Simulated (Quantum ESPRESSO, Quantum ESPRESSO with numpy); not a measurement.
## Si (4H polytype, cell built by hand): band edges, effective masses and transport

The structure is hexagonal, space group P6_3/mmc (No. 194). The conventional cell has a = 3.832 Å, b = 3.832 Å, c = 12.587 Å, α = 90.00°, β = 90.00°, γ = 120.00°. Si has 4 Si at 2.35 to 2.37 Å nearest. Nearest to Si lie 4 Si at 2.35 Å.

```yaml
method: DFT PBEsol, scalar-relativistic, plane waves, GBRV ultrasoft pseudopotentials
program: Quantum ESPRESSO 7.5 and Quantum ESPRESSO with numpy post-processing
settings_of_one_run: cutoff 40 Ry, 9×9×4 k-mesh, fixed occupations, SCF threshold 1.00e-11 Ry
cost: 8 runs, 8.8 min in all on 4 MPI ranks of Arm Neoverse V1, shared host (the runs of this entry)
notes: This is not the structure that Si takes at ambient pressure and room temperature (diamond type); it is a model or a phase of other conditions. Semilocal functionals usually give gaps that are too small, and light masses that are too light along with them. The cell was built by hand with ideal stacking and relaxed free-standing, without a substrate.
gap: 0.446 eV, indirect
valence_band_maximum: Γ
conduction_band_minimum: Γ–M at 0.92
electron_masses_m: 0.116, 1.33, 1.57
electron_valleys: 6
hole_masses_along_100_from_the_top_branch_down_m: 0.797, 0.13
hole_masses_along_001_from_the_top_branch_down_m: 0.624, 0.624
seebeck_coefficient_at_300_k_n_type_1e19_cm_minus3_x_y_z: -346, -346, -378 µV/K
seebeck_coefficient_at_300_k_p_type_1e19_cm_minus3_x_y_z: 278, 278, 291 µV/K
```

Si (4H polytype, cell built by hand) has an indirect gap of 0.45 eV at this level, from Γ to Γ–M at 0.92, with conductivity masses of 0.30 mₑ (from the curvature) for electrons and 0.55 mₑ (thermal average) for holes. The conduction valley is strongly anisotropic: its heaviest mass is 14 times its lightest.

[Launcher and loader lines and one remark on files are left out of these logs.]

[Logs are printed without paths, hosts, clocks, repeated set-up lines and the standing remarks that a program may print on its own settings, such as how far it seeks lower states.]

[Hosts, paths, dates, database ids (printed as entryN), source tags and the programs' standing remarks are cut or masked in the printed files.]
